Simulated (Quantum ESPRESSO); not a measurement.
# 2H-CrTe2, 1 layer: parallel layout and speed, part 2 of 3

Aim: which layout of ranks, pools and threads brings 2H-CrTe2, 1 layer to self-consistency fastest, and whether the result stays the same.

Quantum ESPRESSO 7.5; plane-wave DFT, PBE, GBRV ultrasoft pseudopotentials.

So far. Step 3 (SCF with pw.x: 4 ranks, 2 pools, 1 thread a rank): Counted from each run's own zero (the Fermi level), the vacuum level differs from the first run's by +0 meV.

### Step 4. SCF with pw.x: 4 ranks, 1 pool, 1 thread a rank

c2.in reads:

```
&control
  prefix = 'c2'
  outdir = './out'
  pseudo_dir = './pseudo'
  calculation = 'scf'
  tprnfor = .true.
/
&system
  ibrav = 0
  nat = 3
  ntyp = 2
  ecutwfc = 40
  ecutrho = 200
  occupations = 'smearing'
  smearing = 'fd'
  degauss = 0.004
  assume_isolated = 'esm'
  esm_bc = 'bc1'
/
&electrons
  conv_thr = 1e-07
  mixing_beta = 0.4
  electron_maxstep = 120
  mixing_mode = 'local-TF'
/
ATOMIC_SPECIES
  Te  127.6000  te_pbe_v1.uspp.F.UPF
  Cr  51.9961  cr_pbe_v1.5.uspp.F.UPF
CELL_PARAMETERS angstrom
  3.69000000000000 0.00000000000000 0.00000000000000
  -1.84500000000000 3.19563373996458 0.00000000000000
  0.00000000000000 0.00000000000000 20.15537699807804
ATOMIC_POSITIONS crystal
  Te  0.333333333333 0.666666666667 -0.078276308064
  Cr  0.000000000000 0.000000000000 0.000000000000
  Te  0.333333333333 0.666666666667 0.078276308064
K_POINTS automatic
  6 6 1 0 0 0
```

Run with:

```bash
OMP_NUM_THREADS=1 mpirun -n 4 pw.x -nk 1 -in c2.in > c2.out
```

The program printed:

```text
[banner, memory and clock lines left out]
Program PWSCF v.7.5 starts
[...]
Message from routine setup:
[...]
number of electrons       =        26.00
     number of Kohn-Sham states=           17
     kinetic-energy cutoff     =      40.0000  Ry
     charge density cutoff     =     200.0000  Ry
[...]
number of k points=     7  Fermi-Dirac smearing, width (Ry)=  0.0040
[...]
Dense  grid:    76791 G-vectors     FFT dimensions: (  32,  32, 180)
[...]
negative rho (up, down):  3.047E-03 0.000E+00
     Starting wfcs are   18 randomized atomic wfcs
[...]
negative rho (up, down):  2.981E-03 0.000E+00
[...]
estimated scf accuracy    <       0.37843166 Ry
[...]
negative rho (up, down):  2.785E-03 0.000E+00
[...]
estimated scf accuracy    <       0.32004139 Ry
[...]
negative rho (up, down):  2.738E-03 0.000E+00
[...]
estimated scf accuracy    <       0.13311712 Ry
[...]
negative rho (up, down):  2.585E-03 0.000E+00
[...]
estimated scf accuracy    <       0.13887345 Ry
[...]
negative rho (up, down):  2.597E-03 0.000E+00
[...]
estimated scf accuracy    <       0.02997832 Ry
[...]
negative rho (up, down):  2.615E-03 0.000E+00
[...]
estimated scf accuracy    <       0.06824712 Ry
[...]
negative rho (up, down):  2.642E-03 0.000E+00
[...]
estimated scf accuracy    <       0.03418771 Ry
[...]
negative rho (up, down):  2.640E-03 0.000E+00
[...]
estimated scf accuracy    <       0.01154914 Ry
[...]
negative rho (up, down):  2.633E-03 0.000E+00
[...]
estimated scf accuracy    <       0.00913554 Ry
[...]
negative rho (up, down):  2.670E-03 0.000E+00
[...]
estimated scf accuracy    <       0.01035700 Ry
[...]
negative rho (up, down):  2.681E-03 0.000E+00
[...]
estimated scf accuracy    <       0.00805435 Ry
[...]
negative rho (up, down):  2.666E-03 0.000E+00
[...]
estimated scf accuracy    <       0.00115703 Ry
[...]
negative rho (up, down):  2.806E-03 0.000E+00
[...]
estimated scf accuracy    <       0.00081762 Ry
[...]
negative rho (up, down):  3.659E-03 0.000E+00
[...]
estimated scf accuracy    <       0.00062349 Ry
[...]
negative rho (up, down):  2.936E-03 0.000E+00
[...]
estimated scf accuracy    <       0.00011426 Ry
[...]
negative rho (up, down):  3.224E-03 0.000E+00
[...]
estimated scf accuracy    <       0.00015506 Ry
[...]
negative rho (up, down):  2.905E-03 0.000E+00
[...]
estimated scf accuracy    <       0.00000781 Ry
[...]
negative rho (up, down):  2.886E-03 0.000E+00
[...]
estimated scf accuracy    <       0.00003984 Ry
[...]
negative rho (up, down):  2.881E-03 0.000E+00
[...]
estimated scf accuracy    <       0.00000116 Ry
[...]
negative rho (up, down):  2.864E-03 0.000E+00
[...]
estimated scf accuracy    <       0.00000150 Ry
[...]
negative rho (up, down):  2.887E-03 0.000E+00
[...]
estimated scf accuracy    <       0.00000062 Ry
[...]
negative rho (up, down):  2.892E-03 0.000E+00
[...]
estimated scf accuracy    <       0.00000020 Ry
[...]
negative rho (up, down):  2.893E-03 0.000E+00
[...]
the Fermi energy is    -4.8970 ev
!    total energy              =    -228.48406789 Ry
     estimated scf accuracy    <       0.00000005 Ry
     smearing contrib. (-TS)   =      -0.00072999 Ry
     internal energy E=F+TS    =    -228.48333791 Ry
[...]
one-electron contribution =     415.25904549 Ry
     hartree contribution      =    -211.19904439 Ry
     xc contribution           =     -51.31145861 Ry
     ewald contribution        =    -381.23188039 Ry
     convergence has been achieved in  23 iterations
     negative rho (up, down):  2.893E-03 0.000E+00
[...]
Total force =     0.056732     Total SCF correction =     0.000484
[...]
```

Run time: 14 s. Hardware: 4 MPI ranks of Arm Neoverse V2, shared host; peak memory 0.56 GiB; 55 s of CPU time.

Numbers from this step:

* Fermi energy: -4.897 eV
* gap by band count: 0.04182 eV
* vacuum line at the lower end of the cell, over the Fermi level: 4.897 eV
* vacuum line at the upper end of the cell, over the Fermi level: 4.897 eV

The program's own clock; routines nest. Time by routine:

```
  routine  wall time (s)  calls
    PWSCF          13.17      1
electrons          12.54      1
  c_bands           6.39     23
  cegterg           6.17    161
    h_psi           4.91    883
     fftw           4.71  18569
 vloc_psi           4.37    883
 sum_band           2.64     23
     newd           1.64     24
  mix_rho           1.62     23
     ffts           0.93   2665
 init_run           0.39      1
   calbec           0.37   1072
 v_of_rho           0.32     24
```

Counted from each run's own zero (the Fermi level), the vacuum level differs from the first run's by +1 meV.

### Step 5. SCF with pw.x: 2 ranks, 2 pools, 2 threads a rank

c3.in is the input of step 4 with these lines changed:

```diff
@@ -1,3 +1,3 @@
 &control
-  prefix = 'c2'
+  prefix = 'c3'
   outdir = './out'
```

Run with:

```bash
OMP_NUM_THREADS=2 mpirun -n 2 pw.x -nk 2 -in c3.in > c3.out
```

The program printed:

```text
[banner, memory and clock lines left out]
Program PWSCF v.7.5 starts
[...]
Message from routine setup:
[...]
number of electrons       =        26.00
     number of Kohn-Sham states=           17
     kinetic-energy cutoff     =      40.0000  Ry
     charge density cutoff     =     200.0000  Ry
[...]
number of k points=     7  Fermi-Dirac smearing, width (Ry)=  0.0040
[...]
Dense  grid:    76791 G-vectors     FFT dimensions: (  32,  32, 180)
[...]
negative rho (up, down):  3.047E-03 0.000E+00
     Starting wfcs are   18 randomized atomic wfcs
[...]
negative rho (up, down):  2.952E-03 0.000E+00
[...]
estimated scf accuracy    <       0.38156646 Ry
[...]
negative rho (up, down):  2.820E-03 0.000E+00
[...]
estimated scf accuracy    <       0.33124139 Ry
[...]
negative rho (up, down):  2.773E-03 0.000E+00
[...]
estimated scf accuracy    <       0.13062160 Ry
[...]
negative rho (up, down):  2.604E-03 0.000E+00
[...]
estimated scf accuracy    <       0.14732056 Ry
[...]
negative rho (up, down):  2.632E-03 0.000E+00
[...]
estimated scf accuracy    <       0.03097011 Ry
[...]
negative rho (up, down):  2.625E-03 0.000E+00
[...]
estimated scf accuracy    <       0.05672491 Ry
[...]
negative rho (up, down):  2.621E-03 0.000E+00
[...]
estimated scf accuracy    <       0.03483555 Ry
[...]
negative rho (up, down):  2.669E-03 0.000E+00
[...]
estimated scf accuracy    <       0.01324030 Ry
[...]
negative rho (up, down):  2.799E-03 0.000E+00
[...]
estimated scf accuracy    <       0.02140296 Ry
[...]
negative rho (up, down):  2.738E-03 0.000E+00
[...]
estimated scf accuracy    <       0.02622298 Ry
[...]
negative rho (up, down):  2.690E-03 0.000E+00
[...]
estimated scf accuracy    <       0.00362683 Ry
[...]
negative rho (up, down):  3.606E-03 0.000E+00
[...]
estimated scf accuracy    <       0.00135588 Ry
[...]
negative rho (up, down):  3.790E-03 0.000E+00
[...]
estimated scf accuracy    <       0.00267201 Ry
[...]
negative rho (up, down):  3.517E-03 0.000E+00
[...]
estimated scf accuracy    <       0.00107896 Ry
[...]
negative rho (up, down):  2.934E-03 0.000E+00
[...]
estimated scf accuracy    <       0.00013244 Ry
[...]
negative rho (up, down):  3.155E-03 0.000E+00
[...]
estimated scf accuracy    <       0.00060594 Ry
[...]
negative rho (up, down):  3.053E-03 0.000E+00
[...]
estimated scf accuracy    <       0.00005434 Ry
[...]
negative rho (up, down):  2.850E-03 0.000E+00
[...]
estimated scf accuracy    <       0.00003456 Ry
[...]
negative rho (up, down):  2.882E-03 0.000E+00
[...]
estimated scf accuracy    <       0.00001055 Ry
[...]
negative rho (up, down):  2.872E-03 0.000E+00
[...]
estimated scf accuracy    <       0.00000274 Ry
[...]
negative rho (up, down):  2.863E-03 0.000E+00
[...]
estimated scf accuracy    <       0.00000051 Ry
[...]
negative rho (up, down):  2.893E-03 0.000E+00
[...]
the Fermi energy is    -4.8978 ev
!    total energy              =    -228.48406781 Ry
     estimated scf accuracy    <       0.00000008 Ry
     smearing contrib. (-TS)   =      -0.00072997 Ry
     internal energy E=F+TS    =    -228.48333784 Ry
[...]
one-electron contribution =     415.25401746 Ry
     hartree contribution      =    -211.19363369 Ry
     xc contribution           =     -51.31184122 Ry
     ewald contribution        =    -381.23188039 Ry
     convergence has been achieved in  22 iterations
     negative rho (up, down):  2.893E-03 0.000E+00
[...]
Total force =     0.056503     Total SCF correction =     0.000477
[...]
```

The job ended after 63 s (2 MPI ranks; peak memory 0.42 GiB; 2.5 min of CPU time).

This step gave:

| Quantity | Value |
| --- | --- |
| Fermi energy | -4.898 eV |
| valence top, on the run's zero | -4.896 eV |
| conduction bottom, on the run's zero | -4.854 eV |
| gap by band count | 0.04191 eV |
| vacuum line at the lower end of the cell, over the Fermi level | 4.898 eV |
| vacuum line at the upper end of the cell, over the Fermi level | 4.898 eV |

The program's own clock; routines nest. Time by routine:

| routine | wall time (s) | calls |
| --- | --- | --- |
| PWSCF | 61.98 | 1 |
| electrons | 60.22 | 1 |
| fftw | 44.08 | 10018 |
| c_bands | 41.35 | 22 |
| cegterg | 39.86 | 88 |
| h_psi | 39.08 | 477 |
| vloc_psi | 38.46 | 477 |
| sum_band | 10.46 | 22 |
| mix_rho | 3.78 | 22 |
| newd | 3.69 | 23 |
| ffts | 1.99 | 2552 |
| init_run | 1.26 | 1 |
| v_of_rho | 1.08 | 23 |
| wfcinit | 0.72 | 1 |

Counted from each run's own zero (the Fermi level), the vacuum level differs from the first run's by +2 meV.

### Step 6. Self-consistent run: 2 ranks, 1 pool, 2 threads a rank

c4.in is the input of step 5 with these lines changed:

```diff
@@ -1,3 +1,3 @@
 &control
-  prefix = 'c3'
+  prefix = 'c4'
   outdir = './out'
```

Run with:

```bash
OMP_NUM_THREADS=2 mpirun -n 2 pw.x -nk 1 -in c4.in > c4.out
```

The program printed:

```text
[banner, memory and clock lines left out]
Program PWSCF v.7.5 starts
[...]
Message from routine setup:
[...]
number of electrons       =        26.00
     number of Kohn-Sham states=           17
     kinetic-energy cutoff     =      40.0000  Ry
     charge density cutoff     =     200.0000  Ry
[...]
number of k points=     7  Fermi-Dirac smearing, width (Ry)=  0.0040
[...]
Dense  grid:    76791 G-vectors     FFT dimensions: (  32,  32, 180)
[...]
negative rho (up, down):  3.047E-03 0.000E+00
     Starting wfcs are   18 randomized atomic wfcs
[...]
negative rho (up, down):  2.978E-03 0.000E+00
[...]
estimated scf accuracy    <       0.37876560 Ry
[...]
negative rho (up, down):  2.808E-03 0.000E+00
[...]
estimated scf accuracy    <       0.33409181 Ry
[...]
negative rho (up, down):  2.769E-03 0.000E+00
[...]
estimated scf accuracy    <       0.13420467 Ry
[...]
negative rho (up, down):  2.619E-03 0.000E+00
[...]
estimated scf accuracy    <       0.14072339 Ry
[...]
negative rho (up, down):  2.636E-03 0.000E+00
[...]
estimated scf accuracy    <       0.03087733 Ry
[...]
negative rho (up, down):  2.620E-03 0.000E+00
[...]
estimated scf accuracy    <       0.04863577 Ry
[...]
negative rho (up, down):  2.616E-03 0.000E+00
[...]
estimated scf accuracy    <       0.03252280 Ry
[...]
negative rho (up, down):  2.649E-03 0.000E+00
[...]
estimated scf accuracy    <       0.01631637 Ry
[...]
negative rho (up, down):  2.713E-03 0.000E+00
[...]
estimated scf accuracy    <       0.01285010 Ry
[...]
negative rho (up, down):  2.736E-03 0.000E+00
[...]
estimated scf accuracy    <       0.01426883 Ry
[...]
negative rho (up, down):  2.649E-03 0.000E+00
[...]
estimated scf accuracy    <       0.00441245 Ry
[...]
negative rho (up, down):  3.032E-03 0.000E+00
[...]
estimated scf accuracy    <       0.00066493 Ry
[...]
negative rho (up, down):  3.111E-03 0.000E+00
[...]
estimated scf accuracy    <       0.00632607 Ry
[...]
negative rho (up, down):  2.750E-03 0.000E+00
[...]
estimated scf accuracy    <       0.00165084 Ry
[...]
negative rho (up, down):  3.794E-03 0.000E+00
[...]
estimated scf accuracy    <       0.00046820 Ry
[...]
negative rho (up, down):  3.335E-03 0.000E+00
[...]
estimated scf accuracy    <       0.00100485 Ry
[...]
negative rho (up, down):  3.176E-03 0.000E+00
[...]
estimated scf accuracy    <       0.00029053 Ry
[...]
negative rho (up, down):  3.039E-03 0.000E+00
[...]
estimated scf accuracy    <       0.00012074 Ry
[...]
negative rho (up, down):  2.876E-03 0.000E+00
[...]
estimated scf accuracy    <       0.00001219 Ry
[...]
negative rho (up, down):  2.872E-03 0.000E+00
[...]
estimated scf accuracy    <       0.00001360 Ry
[...]
negative rho (up, down):  2.901E-03 0.000E+00
[...]
estimated scf accuracy    <       0.00000247 Ry
[...]
negative rho (up, down):  2.889E-03 0.000E+00
[...]
estimated scf accuracy    <       0.00000257 Ry
[...]
negative rho (up, down):  2.890E-03 0.000E+00
[...]
estimated scf accuracy    <       0.00000129 Ry
[...]
negative rho (up, down):  2.893E-03 0.000E+00
[...]
estimated scf accuracy    <       0.00000025 Ry
[...]
negative rho (up, down):  2.893E-03 0.000E+00
[...]
the Fermi energy is    -4.8957 ev
!    total energy              =    -228.48406792 Ry
     estimated scf accuracy    <       0.00000002 Ry
     smearing contrib. (-TS)   =      -0.00073008 Ry
     internal energy E=F+TS    =    -228.48333783 Ry
[...]
one-electron contribution =     415.26023736 Ry
     hartree contribution      =    -211.20022721 Ry
     xc contribution           =     -51.31146758 Ry
     ewald contribution        =    -381.23188039 Ry
     convergence has been achieved in  25 iterations
     negative rho (up, down):  2.893E-03 0.000E+00
[...]
Total force =     0.056672     Total SCF correction =     0.000265
[...]
```

Elapsed: 24 s, on 2 MPI ranks; peak memory 0.32 GiB.

This step gave:

```
Fermi energy                                                   : -4.896 eV
valence top, on the run's zero                                 : -4.894 eV
conduction bottom, on the run's zero                           : -4.852 eV
gap by band count                                              : 0.04186 eV
vacuum line at the lower end of the cell, over the Fermi level : 4.896 eV
vacuum line at the upper end of the cell, over the Fermi level : 4.896 eV
```

The program's own clock; routines nest. Time by routine:

```csv
routine,wall time (s),calls
PWSCF,23.53,1
electrons,22.58,1
c_bands,10,25
cegterg,9.54,175
h_psi,7.89,931
vloc_psi,7.18,931
fftw,7.15,20871
sum_band,5.39,25
newd,4.07,26
mix_rho,2.63,25
ffts,1.46,2975
v_of_rho,0.63,26
init_run,0.53,1
calbec,0.45,1134
```

Counted from each run's own zero (the Fermi level), the vacuum level differs from the first run's by -0 meV.

### Step 7. SCF with pw.x: 1 rank, 1 pool, 4 threads a rank

c5.in is the input of step 6 with these lines changed:

```diff
@@ -1,3 +1,3 @@
 &control
-  prefix = 'c4'
+  prefix = 'c5'
   outdir = './out'
```

Run with:

```bash
OMP_NUM_THREADS=4 pw.x -nk 1 -in c5.in > c5.out
```

The program printed:

```text
[banner, memory and clock lines left out]
Program PWSCF v.7.5 starts
[...]
Message from routine setup:
[...]
number of electrons       =        26.00
     number of Kohn-Sham states=           17
     kinetic-energy cutoff     =      40.0000  Ry
     charge density cutoff     =     200.0000  Ry
[...]
number of k points=     7  Fermi-Dirac smearing, width (Ry)=  0.0040
[...]
Dense  grid:    76791 G-vectors     FFT dimensions: (  32,  32, 180)
[...]
negative rho (up, down):  3.047E-03 0.000E+00
     Starting wfcs are   18 randomized atomic wfcs
[...]
negative rho (up, down):  2.964E-03 0.000E+00
[...]
estimated scf accuracy    <       0.33334644 Ry
[...]
negative rho (up, down):  2.785E-03 0.000E+00
[...]
estimated scf accuracy    <       0.26146371 Ry
[...]
negative rho (up, down):  2.718E-03 0.000E+00
[...]
estimated scf accuracy    <       0.15072033 Ry
[...]
negative rho (up, down):  2.592E-03 0.000E+00
[...]
estimated scf accuracy    <       0.13993132 Ry
[...]
negative rho (up, down):  2.587E-03 0.000E+00
[...]
estimated scf accuracy    <       0.03549004 Ry
[...]
negative rho (up, down):  2.623E-03 0.000E+00
[...]
estimated scf accuracy    <       0.06732576 Ry
[...]
negative rho (up, down):  2.703E-03 0.000E+00
[...]
estimated scf accuracy    <       0.04562023 Ry
[...]
negative rho (up, down):  2.629E-03 0.000E+00
[...]
estimated scf accuracy    <       0.01025296 Ry
[...]
negative rho (up, down):  2.616E-03 0.000E+00
[...]
estimated scf accuracy    <       0.01381984 Ry
[...]
negative rho (up, down):  2.648E-03 0.000E+00
[...]
estimated scf accuracy    <       0.02174054 Ry
[...]
negative rho (up, down):  2.654E-03 0.000E+00
[...]
estimated scf accuracy    <       0.00293678 Ry
[...]
negative rho (up, down):  3.867E-03 0.000E+00
[...]
estimated scf accuracy    <       0.00062145 Ry
[...]
negative rho (up, down):  4.171E-03 0.000E+00
[...]
estimated scf accuracy    <       0.00092034 Ry
[...]
negative rho (up, down):  2.912E-03 0.000E+00
[...]
estimated scf accuracy    <       0.00061375 Ry
[...]
negative rho (up, down):  3.066E-03 0.000E+00
[...]
estimated scf accuracy    <       0.00004016 Ry
[...]
negative rho (up, down):  2.997E-03 0.000E+00
[...]
estimated scf accuracy    <       0.00008380 Ry
[...]
negative rho (up, down):  3.101E-03 0.000E+00
[...]
estimated scf accuracy    <       0.00004990 Ry
[...]
negative rho (up, down):  2.875E-03 0.000E+00
[...]
estimated scf accuracy    <       0.00012472 Ry
[...]
negative rho (up, down):  2.872E-03 0.000E+00
[...]
estimated scf accuracy    <       0.00000381 Ry
[...]
negative rho (up, down):  2.894E-03 0.000E+00
[...]
estimated scf accuracy    <       0.00000038 Ry
[...]
negative rho (up, down):  2.897E-03 0.000E+00
[...]
estimated scf accuracy    <       0.00000362 Ry
[...]
negative rho (up, down):  2.898E-03 0.000E+00
[...]
estimated scf accuracy    <       0.00000025 Ry
[...]
negative rho (up, down):  2.898E-03 0.000E+00
[...]
estimated scf accuracy    <       0.00000018 Ry
[...]
negative rho (up, down):  2.893E-03 0.000E+00
[...]
the Fermi energy is    -4.8939 ev
!    total energy              =    -228.48406791 Ry
     estimated scf accuracy    <       0.00000004 Ry
     smearing contrib. (-TS)   =      -0.00072960 Ry
     internal energy E=F+TS    =    -228.48333832 Ry
[...]
one-electron contribution =     415.26524322 Ry
     hartree contribution      =    -211.20516024 Ry
     xc contribution           =     -51.31154090 Ry
     ewald contribution        =    -381.23188039 Ry
     convergence has been achieved in  24 iterations
     negative rho (up, down):  2.893E-03 0.000E+00
[...]
Total force =     0.056752     Total SCF correction =     0.000460
[...]
```

The job ended after 3.1 min (1 MPI rank; peak memory 0.33 GiB).

Read from the output:

| Property | Result |
| --- | --- |
| Fermi energy | -4.894 eV |
| valence top, on the run's zero | -4.892 eV |
| conduction bottom, on the run's zero | -4.850 eV |
| gap by band count | 0.04212 eV |
| vacuum line at the lower end of the cell, over the Fermi level | 4.894 eV |
| vacuum line at the upper end of the cell, over the Fermi level | 4.894 eV |

The program's own clock; routines nest. Time by routine:

| routine | wall time (s) | calls |
| --- | --- | --- |
| PWSCF | 185 | 1 |
| electrons | 181.4 | 1 |
| fftw | 159.2 | 19826 |
| c_bands | 140.1 | 24 |
| h_psi | 139.5 | 929 |
| cegterg | 139.3 | 168 |
| vloc_psi | 138.6 | 929 |
| sum_band | 30.14 | 24 |
| newd | 7.49 | 25 |
| init_run | 2.91 | 1 |
| mix_rho | 2.8 | 24 |
| wfcinit | 2.2 | 1 |
| ffts | 1.33 | 2836 |
| v_of_rho | 1.12 | 25 |

Counted from each run's own zero (the Fermi level), the vacuum level differs from the first run's by -2 meV.

[end of part 2 of 3]

[Logs are printed without paths, hosts, clocks, repeated set-up lines and the standing remarks that a program may print on its own settings, such as how far it seeks lower states.]

[Hosts, paths, dates, database ids (printed as entryN), source tags and the programs' standing remarks are cut or masked in the printed files.]

[Maps of the electrostatic potential energy from the unnamed code leave out the sawtooth potential of an applied field or a dipole correction, so their vacuum need not be flat; planar profiles and work functions include it.]
